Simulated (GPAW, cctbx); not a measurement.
## PIr: deformation density and structure factors from DFT

Aim: compute the bonding part of the density of PIr, find which reflections carry it, and see how it biases an ordinary refinement.

The cell comes from substitution in a known structure type and wasn't matched to any measured phase. All numbers below are calculated.

## Step 1: Find the equilibrium geometry

The density hangs on the geometry, so cell and atoms are relaxed first, with the symmetry held. The cutoff is set higher than for the density because stress converges slowly with plane waves.

Settings: GPAW 26.7.0, PBE, 570 eV, 7×7×5 k-points (along the axes of the calculation cell), Fermi–Dirac width 0.1 eV, BFGS to 0.03 eV/Å.

```text
cell
1.0
     1.642000000   -2.129000000    0.000000000
     1.642000000    2.129000000    0.000000000
     0.000000000    0.000000000    4.239000000
Ir P
1 1
Direct
0.000000000 0.000000000 0.000000000
0.500000000 0.500000000 0.500000000
```

```console
$ OMP_NUM_THREADS=1 mpirun -n 4 gpaw python run.py > gpaw.log
```

```text
BFGS:    0      -13.479642        2.020937
BFGS:    1      -13.561015        1.946204
BFGS:    2      -13.887234        0.975538
BFGS:    3      -13.951145        1.697302
...
BFGS:   17      -14.450369        0.080248
BFGS:   18      -14.450618        0.039878
BFGS:   19      -14.450655        0.009825
cell  3.0206 3.0206 3.0022  90.00 90.00 89.97
volume 27.392 A^3, largest force 0.000 eV/A, largest stress 0.11 GPa
```

The cell moved far, while the k-mesh and basis were chosen for the start, so the final shape may be somewhat biased.

After 19 steps the volume has changed by -7.6 % and the energy by -0.971 eV; the largest stress left is 0.11 GPa. It took 43 s on 4 cores of AMD EPYC 9R14 (Zen 4) (shared host), peak memory 0.84 GiB.

Relaxed structure: Cmmm (no. 65), a = 4.2705 Å, b = 4.2730 Å, c = 3.0022 Å, α = 90.00°, β = 90.00°, γ = 90.00°.

```
atom  mult.    x  y    z
 Ir1      2    0  0    0
  P1      2  1/2  0  1/2
```

## Step 2: The all-electron density

X-rays see the whole electron density, so the PAW density is rebuilt with its core regions. Subtracting spherical free atoms from the same code cancels the cores and leaves the deformation density Δρ, the part due to bonding.

Settings: PBE, 450 eV, 8×8×8 k-points, Fermi–Dirac width 0.1 eV; primitive cell of 2 atoms.

```console
$ OMP_NUM_THREADS=1 mpirun -n 4 gpaw python run.py > gpaw.log
```

```text
|iter:   1|       0s |  -14.272851 | +0.45 |       |
|iter:   2|       1s |  -14.308638 | -1.33 | -1.57 |
|iter:   3|       1s |  -14.333752 | -2.68 | -1.60 |
...
|iter:   7|       2s |  -14.349516c| -5.78 | -3.34 |
|iter:   8|       2s |  -14.349540c| -6.60 | -3.81 |
|iter:   9|       2s |  -14.349539c| -8.03c| -5.02c|
```

```text
grid (30, 30, 30)  electrons 92.000  moved by bonding 0.236 e
deformation density beyond 0.5 A of the nuclei: max 0.123, min -0.065 e/A^3
atom        x       y       z   Voronoi charge  moment
Ir1    0.0000  0.0000  0.0000     -0.032       0.00
P 2    0.5000  0.5000  0.5000      0.032       0.00
mean inner potential of superposed free atoms 29.745 V
total magnetic moment 0.000 muB
```

Deformation density in a plane through the shortest contact of the Ir atom at the origin, in 0.01 e/Å³ (clipped at ±99); x from -1.6 to 4.2 Å, y from 2.4 down to -2.4 Å:

```text
 -1   .   .   .   1   5   0  -3   .   .  -4  -1   5   2  -3   .
 -3  -6  -3  -3   1   3  -1   3   7  -6  -1  -2   2   0  -6  -5
 -3  -4   0   3   3   2   1  -1   0  -1  -1   0  -1  -2  -4  -2
 -3  -1   3   4   2   0   1   1   1   3   5   2  -2  -3  -2   1
 -2   0  -1  -1  -1   1  -1   1   2   2   2  -2  -5  -3  -1   0
  2   2  -2  -2   .   8   0   1   3  -1  -3   .  -6  -1   2  -1
  4   4  -1   .   .   .  -2   2   5  -1   .   .   .   1   5   0
  2   2  -1   8   .  -4  -2   1   2  -3  -6   .  -3   1   3   0
  2   2   0   0   0  -1  -1   0  -1  -4  -4  -1   2   2   2   1
  1   1   1   1   1   4   4   0  -2  -3  -1   3   5   2   1   1
 -1  -1   0   2   2   3   1  -3  -4  -2   0   0  -1  -1   0  -1
  2   6  -1   3   2  -2  -3  -6  -4   1   1  -2  -1  -6   9   0
  .  -5  -1   4   3  -3   .   .  -2   4   4  -1   .   .   .  -2
```

Atoms in or within 0.15 Å of the plane: Ir (0.0, 0.0), P (2.6, 0.0) Å. Dots mark points within about 0.45 Å of a nucleus; large values next to them are atomic features.

Ir gains most (-0.03 e) and P loses most (+0.03 e), as electronegativity suggests. Such charges fall far short of formal ones, since overlapping free atoms already put density on their neighbours. Along the shortest contact from the Ir atom at the map's origin, Ir–P at 2.61 Å, Δρ is +0.04 e/Å³ at the midpoint: little piles up between the atoms. At the midpoints of other shortest contacts it is +0.01 (Ir–Ir, 3.00 Å) and -0.03 (P–P, 3.00 Å) e/Å³. Point values carry grid noise of about 0.01 e/Å³. The run needed 9 iterations, 5.6 s.

## Step 3: Structure factors

The Fourier components of Δρ, added to those of the free atoms, give the static X-ray structure factors; the Mott–Bethe relation turns them into the Fourier components V of the potential that fast electrons feel.

```text
static structure factors of the conventional cell: F in electrons, V (Mott-Bethe) in volts
   h  k  l      d  |F| table  |F| free   |F| DFT   change   |V| free  |V| DFT  change %
   1  1  0  3.0206   113.394   113.270   113.392    0.122     8.191    8.098     -1.1
   0  0  1  3.0022   113.290   113.163   113.288    0.125     8.172    8.078     -1.1
   0  2  0  2.1365   144.399   144.274   144.144   -0.130    15.172   15.221      0.3
   2  0  0  2.1353   144.373   144.248   144.117   -0.131    15.164   15.214      0.3
   1  1  1  2.1293   144.251   144.125   144.001   -0.124    15.127   15.174      0.3
   0  2  1  1.7407    99.804    99.655    99.604   -0.051     6.172    6.185      0.2
   2  0  1  1.7400    99.791    99.642    99.592   -0.050     6.170    6.183      0.2
   2  2  0  1.5103   127.757   127.647   127.421   -0.226    10.754   10.798      0.4
   0  0  2  1.5011   127.442   127.332   127.125   -0.208    10.683   10.722      0.4
   1  3  0  1.3512    90.582    90.518    90.589    0.071     5.114    5.103     -0.2
   3  1  0  1.3505    90.564    90.500    90.572    0.072     5.112    5.101     -0.2
   2  2  1  1.3492    90.525    90.461    90.541    0.081     5.108    5.096     -0.2
   1  1  2  1.3443    90.380    90.317    90.401    0.084     5.092    5.080     -0.2
   1  3  1  1.2321   116.850   116.749   116.774    0.025     8.542    8.539     -0.0
```

The largest X-ray change is -0.23 e on 220, 0.2 % of |F|. For electrons V goes as (Z − F)/g², so a change of F counts against Z − F, which is small at low angle and wherever the atoms' terms cancel: |V| of 110 moves by -1.1 % (8.19 to 8.10 V) against +0.1 % in |F|. The last three rows still change by up to 0.08 e; the table stops while the angles are still low. The tabulated Hartree–Fock atoms differ from the free DFT atoms by up to 0.15 e, so the choice of reference atom matters too.

## Step 4: Convergence

Cutoff and k-mesh: one is changed at a time, to find what the result needs.

```
         run  ΔF 220 (e)  ΔF 002 (e)  ΔF 200 (e)  q(Ir) (e)  moved (e)   time
450 eV 8×8×8      -0.226      -0.208      -0.131     -0.032      0.236  5.6 s
250 eV 8×8×8      -0.218      -0.199      -0.145     -0.032      0.249    5 s
350 eV 8×8×8      -0.225      -0.207      -0.132     -0.031      0.232  5.3 s
750 eV 8×8×8      -0.227      -0.208      -0.131     -0.031      0.235  8.1 s
450 eV 3×3×3      -0.207      -0.192      -0.149     -0.039      0.289  3.8 s
450 eV 4×4×4      -0.265      -0.237      -0.135     -0.001      0.226  4.1 s
```

Within 0.01 e of the base on all three: 350 eV 8×8×8 and 750 eV 8×8×8. The largest error, 0.039 e, comes with 450 eV 4×4×4. The moved charge is off by up to 22 % among these runs. Times are from shared hosts.

## Step 5: Refining ordinary atoms against data with bonding

Routine crystallography fits spherical atoms. To see the bias, intensities are simulated from tabulated atoms plus the DFT change ΔF, so that bonding alone can misfit (924 reflections of the full sphere, merged to the counts below, to 0.5 Å, 1.5 % proportional noise plus counting noise, assumed isotropic U as listed, Δρ smeared by the mean U) and refined with cctbx over different ranges.

```
                    range  data      R1  GooF  U Ir1 (true 0.0024)  U P1 (true 0.0042)  largest shift (Å)  Δρ max, min (e/Å³)
                 all data   154  0.0031  0.89               0.0024              0.0042             0.0000         0.59, -0.47
 low resolution, d > 0.84    36  0.0036  1.07               0.0024              0.0042             0.0000         0.29, -0.28
     high order, d < 0.75   106  0.0030  0.84               0.0024              0.0042             0.0000         0.34, -0.38
occupancies free, d > 0.7    63  0.0033  0.98               0.0024              0.0037             0.0000         0.37, -0.34
```

With all data GooF is 0.89, so at this noise the bonding hardly shows; the top residual peak lies 1.54 Å from P and 1.54 Å from P, between them. No U is off by more than 3 s.u. at low resolution. Symmetry fixes every coordinate, so the shifts are zero by construction. With Ir1 held at 1 and the scale free, the other occupancies refine to P1 0.989(0.007), within three s.u. of full.

## Step 6: Answer

Bonding moves 0.24 e in the primitive cell of PIr and changes the structure factors of the conventional cell in the table above by at most 0.23 e (220, 0.2 %). The shortest bond, Ir–P, has Δρ = +0.04 e/Å³ at its midpoint. Within 0.01 e of the base on all three: 350 eV 8×8×8 and 750 eV 8×8×8. The largest error, 0.039 e, comes with 450 eV 4×4×4. The moved charge is off by up to 22 % among these runs. With all data GooF is 0.89, so at this noise the bonding hardly shows. Limits: static density, frozen cores, no spin–orbit coupling.

[Outputs are excerpts: Python notices, other lines and further rows are left out; steps that failed or that the build refused (PBEsol, TPSS) are not shown.]

[Logs are printed without paths, hosts, clocks, repeated set-up lines and the standing remarks that a program may print on its own settings, such as how far it seeks lower states.]
